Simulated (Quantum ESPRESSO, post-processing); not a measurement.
# 1T-CdCl2, 1 layer: cutoff convergence, part 3 of 3

Aim: how far one choice must go before the vacuum level and the energy of 1T-CdCl2, 1 layer stand still, and what it costs.

Quantum ESPRESSO 7.5; plane-wave DFT, PBE, PseudoDojo norm-conserving pseudopotentials.

So far. Step 6 (SCF with pw.x: ecutwfc 66 Ry, ecutrho 264 Ry): Counted from each run's own zero (the valence top), the vacuum level differs from the first run's by +3 meV.

## (7) Ground state: ecutwfc 52 Ry, ecutrho 208 Ry

c5.in

```
&control
  prefix = 'c5'
  outdir = './out'
  pseudo_dir = './pseudo'
  calculation = 'scf'
  tprnfor = .true.
/
&system
  ibrav = 0
  nat = 3
  ntyp = 2
  ecutwfc = 52
  ecutrho = 208
  occupations = 'smearing'
  smearing = 'fd'
  degauss = 0.004
  assume_isolated = 'esm'
  esm_bc = 'bc1'
/
&electrons
  conv_thr = 1e-07
  mixing_beta = 0.4
  electron_maxstep = 120
  mixing_mode = 'local-TF'
/
ATOMIC_SPECIES
  Cl  35.4500  Cl.dojo-sr-pbe-0.4.1-standard.upf
  Cd  112.4140  Cd.dojo-sr-pbe-0.4.1-standard.upf
CELL_PARAMETERS angstrom
  3.91000000000000 0.00000000000000 0.00000000000000
  -1.95500000000000 3.38615932879715 0.00000000000000
  0.00000000000000 0.00000000000000 18.78885438199983
ATOMIC_POSITIONS crystal
  Cl  0.666666666667 0.333333333333 -0.047604136624
  Cd  0.000000000000 0.000000000000 0.000000000000
  Cl  0.333333333333 0.666666666667 0.047604136624
K_POINTS automatic
  6 6 1 0 0 0
```

Launch:

```
$ OMP_NUM_THREADS=1 mpirun -n 4 pw.x -nk 2 -in c5.in > c5.out
```

The log of the run:

```text
[banner, memory and clock lines left out]
Program PWSCF v.7.5 starts
[...]
Message from routine setup:
[...]
number of electrons       =        34.00
     number of Kohn-Sham states=           21
     kinetic-energy cutoff     =      52.0000  Ry
     charge density cutoff     =     208.0000  Ry
[...]
number of k points=     7  Fermi-Dirac smearing, width (Ry)=  0.0040
[...]
Dense  grid:    84835 G-vectors     FFT dimensions: (  36,  36, 180)
[...]
negative rho (up, down):  6.591E-03 0.000E+00
     Starting wfcs are   18 randomized atomic wfcs +    3 random wfcs
[...]
negative rho (up, down):  3.354E-03 0.000E+00
[...]
estimated scf accuracy    <       0.17667762 Ry
[...]
negative rho (up, down):  7.633E-04 0.000E+00
[...]
estimated scf accuracy    <       0.10343322 Ry
[...]
negative rho (up, down):  3.495E-05 0.000E+00
[...]
estimated scf accuracy    <       0.01057779 Ry
[...]
negative rho (up, down):  1.203E-03 0.000E+00
[...]
estimated scf accuracy    <       0.00270133 Ry
[...]
negative rho (up, down):  1.470E-03 0.000E+00
[...]
estimated scf accuracy    <       0.00026410 Ry
[...]
negative rho (up, down):  1.985E-03 0.000E+00
[...]
estimated scf accuracy    <       0.00023889 Ry
[...]
negative rho (up, down):  2.103E-03 0.000E+00
[...]
estimated scf accuracy    <       0.00004748 Ry
[...]
negative rho (up, down):  1.642E-03 0.000E+00
[...]
estimated scf accuracy    <       0.00004665 Ry
[...]
negative rho (up, down):  1.399E-03 0.000E+00
[...]
estimated scf accuracy    <       0.00002066 Ry
[...]
negative rho (up, down):  1.287E-03 0.000E+00
[...]
estimated scf accuracy    <       0.00001042 Ry
[...]
negative rho (up, down):  3.126E-04 0.000E+00
[...]
estimated scf accuracy    <       0.00000386 Ry
[...]
negative rho (up, down):  2.219E-04 0.000E+00
[...]
estimated scf accuracy    <       0.00000722 Ry
[...]
estimated scf accuracy    <       0.00000132 Ry
[...]
estimated scf accuracy    <       0.00000146 Ry
[...]
estimated scf accuracy    <       0.00000113 Ry
[...]
the Fermi energy is    -4.4364 ev
!    total energy              =    -415.83952762 Ry
     estimated scf accuracy    <       0.00000006 Ry
     smearing contrib. (-TS)   =      -0.00000000 Ry
     internal energy E=F+TS    =    -415.83952762 Ry
[...]
one-electron contribution =     291.63150341 Ry
     hartree contribution      =    -152.08375773 Ry
     xc contribution           =     -66.68209602 Ry
     ewald contribution        =    -488.70517729 Ry
     convergence has been achieved in  16 iterations
[...]
Total force =     0.219739     Total SCF correction =     0.000154
[...]
```

The job ended after 28 s (4 MPI ranks of Arm Neoverse V1, shared host; peak memory 0.35 GiB; 1.9 min of CPU time).

This step gave:

```
free energy                                                    : -5657.7850 eV
Fermi energy                                                   : -4.436 eV
valence top, on the run's zero                                 : -6.821 eV
conduction bottom, on the run's zero                           : -2.849 eV
gap by band count                                              : 3.972 eV
vacuum line at the lower end of the cell, over the valence top : 6.821 eV
vacuum line at the upper end of the cell, over the valence top : 6.821 eV
```

The program's own clock; routines nest. Time by routine:

```
     routine  wall time (s)  calls
       PWSCF          27.53      1
   electrons          26.81      1
     c_bands          19.24     17
     cegterg          18.25     68
       h_psi          15.25    745
        fftw             14  12134
    vloc_psi          13.35    745
     mix_rho           4.85     17
        ffts           2.94   1862
    sum_band              2     17
      calbec           0.96    761
  add_vuspsi           0.93    745
h_psi:calbec           0.91    745
    v_of_rho            0.7     17
```

Counted from each run's own zero (the valence top), the vacuum level differs from the first run's by +9 meV.

## (8) Ground state: ecutwfc 42 Ry, ecutrho 168 Ry

c6.in, as its differences from the input of step 7:

```diff
@@ -1,3 +1,3 @@
 &control
-  prefix = 'c5'
+  prefix = 'c6'
   outdir = './out'
@@ -11,4 +11,4 @@
   ntyp = 2
-  ecutwfc = 52
-  ecutrho = 208
+  ecutwfc = 42
+  ecutrho = 168
   occupations = 'smearing'
```

Launch:

```
$ OMP_NUM_THREADS=1 mpirun -n 4 pw.x -nk 2 -in c6.in > c6.out
```

The log of the run:

```text
[banner, memory and clock lines left out]
Program PWSCF v.7.5 starts
[...]
Message from routine setup:
[...]
number of electrons       =        34.00
     number of Kohn-Sham states=           21
     kinetic-energy cutoff     =      42.0000  Ry
     charge density cutoff     =     168.0000  Ry
[...]
number of k points=     7  Fermi-Dirac smearing, width (Ry)=  0.0040
[...]
Dense  grid:    61767 G-vectors     FFT dimensions: (  32,  32, 150)
[...]
negative rho (up, down):  2.891E-02 0.000E+00
     Starting wfcs are   18 randomized atomic wfcs +    3 random wfcs
[...]
negative rho (up, down):  1.613E-02 0.000E+00
[...]
estimated scf accuracy    <       0.33530120 Ry
[...]
negative rho (up, down):  6.679E-03 0.000E+00
[...]
estimated scf accuracy    <       0.19360824 Ry
[...]
negative rho (up, down):  5.641E-04 0.000E+00
[...]
estimated scf accuracy    <       0.01395851 Ry
[...]
negative rho (up, down):  2.236E-03 0.000E+00
[...]
estimated scf accuracy    <       0.00398638 Ry
[...]
negative rho (up, down):  4.297E-03 0.000E+00
[...]
estimated scf accuracy    <       0.00181184 Ry
[...]
negative rho (up, down):  4.941E-03 0.000E+00
[...]
estimated scf accuracy    <       0.00029656 Ry
[...]
negative rho (up, down):  4.483E-03 0.000E+00
[...]
estimated scf accuracy    <       0.00008549 Ry
[...]
negative rho (up, down):  2.703E-03 0.000E+00
[...]
estimated scf accuracy    <       0.00006320 Ry
[...]
negative rho (up, down):  1.893E-03 0.000E+00
[...]
estimated scf accuracy    <       0.00004986 Ry
[...]
negative rho (up, down):  5.842E-04 0.000E+00
[...]
estimated scf accuracy    <       0.00001597 Ry
[...]
negative rho (up, down):  2.856E-04 0.000E+00
[...]
estimated scf accuracy    <       0.00005288 Ry
[...]
negative rho (up, down):  4.201E-05 0.000E+00
[...]
estimated scf accuracy    <       0.00001618 Ry
[...]
estimated scf accuracy    <       0.00000036 Ry
[...]
estimated scf accuracy    <       0.00000055 Ry
[...]
estimated scf accuracy    <       0.00000014 Ry
[...]
the Fermi energy is    -4.5325 ev
!    total energy              =    -414.78199419 Ry
     estimated scf accuracy    <       0.00000003 Ry
     smearing contrib. (-TS)   =      -0.00000000 Ry
     internal energy E=F+TS    =    -414.78199419 Ry
[...]
one-electron contribution =     294.32961687 Ry
     hartree contribution      =    -153.95172050 Ry
     xc contribution           =     -66.45471327 Ry
     ewald contribution        =    -488.70517728 Ry
     convergence has been achieved in  16 iterations
[...]
Total force =     0.218672     Total SCF correction =     0.000340
[...]
```

Run time: 15 s. Hardware: 4 MPI ranks; peak memory 0.29 GiB.

This step gave:

* free energy: -5643.3965 eV
* Fermi energy: -4.532 eV
* valence top, on the run's zero: -6.830 eV
* conduction bottom, on the run's zero: -2.778 eV
* gap by band count: 4.052 eV
* vacuum line at the lower end of the cell, over the valence top: 6.830 eV
* vacuum line at the upper end of the cell, over the valence top: 6.830 eV

The program's own clock; routines nest. Time by routine:

```
     routine  wall time (s)  calls
       PWSCF           14.3      1
   electrons          13.83      1
     c_bands           9.79     17
     cegterg            9.2     68
       h_psi           6.74    739
    vloc_psi            5.3    739
        fftw           5.17  12602
     mix_rho           2.73     17
        ffts           1.33   1862
    sum_band           0.81     17
      calbec           0.73    755
h_psi:calbec            0.7    739
  add_vuspsi            0.7    739
    v_of_rho           0.47     17
```

Counted from each run's own zero (the valence top), the vacuum level differs from the first run's by +19 meV.

## (9) The series side by side

All levels:

```
                         level  vacuum level over the valence top (eV)  its change from the first (meV)  energy from the first (meV an atom)  SCF iterations  wall time (s)  peak memory (GiB)  CPU time (s)
ecutwfc 141 Ry, ecutrho 564 Ry                                   6.812                                0                                    0              23          150.3               1.04         600.9
ecutwfc 118 Ry, ecutrho 472 Ry                                   6.813                             0.95                               0.1183              17            116                0.8         463.7
 ecutwfc 94 Ry, ecutrho 376 Ry                                   6.813                             1.21                                2.273              16          64.72               0.61         258.6
 ecutwfc 80 Ry, ecutrho 320 Ry                                   6.813                             1.85                                44.61              19          64.44               0.52         257.5
 ecutwfc 66 Ry, ecutrho 264 Ry                                   6.815                            2.877                                398.2              19             44               0.43         175.7
 ecutwfc 52 Ry, ecutrho 208 Ry                                   6.821                            9.083                                 2359              16          28.07               0.35           112
 ecutwfc 42 Ry, ecutrho 168 Ry                                    6.83                            18.57                                 7155              16          14.84               0.29         59.05
```

## (10) Results

| Quantity | Value |
| --- | --- |
| vacuum level over the valence top, ecutwfc 141 Ry, ecutrho 564 Ry | 6.812 eV |
| cheapest step of the main series that, with all steps before it, keeps the vacuum level within 20 meV of the first | ecutwfc 42 Ry, ecutrho 168 Ry: +19 meV, 59 s of CPU time against 10 min |
| setting with the largest shift of the level | ecutwfc 42 Ry, ecutrho 168 Ry: +19 meV |

**Reading.** The cheapest step of the main series that, with all steps before it, keeps the vacuum level within 20 meV of the first is ecutwfc 42 Ry, ecutrho 168 Ry: +19 meV, 59 s of CPU time against 10 min. Over the series the energy moves by up to 7155 meV an atom and the vacuum level by up to 19 meV. The times come from a shared host and are rough. Peak memory is sampled during the run and can miss the peak. The geometry is as built, not relaxed.

[Logs are printed without paths, hosts, clocks, repeated set-up lines and the standing remarks that a program may print on its own settings, such as how far it seeks lower states.]

[Hosts, paths, dates, database ids (printed as entryN), source tags and the programs' standing remarks are cut or masked in the printed files.]

[Maps of the electrostatic potential energy from the unnamed code leave out the sawtooth potential of an applied field or a dipole correction, so their vacuum need not be flat; planar profiles and work functions include it.]
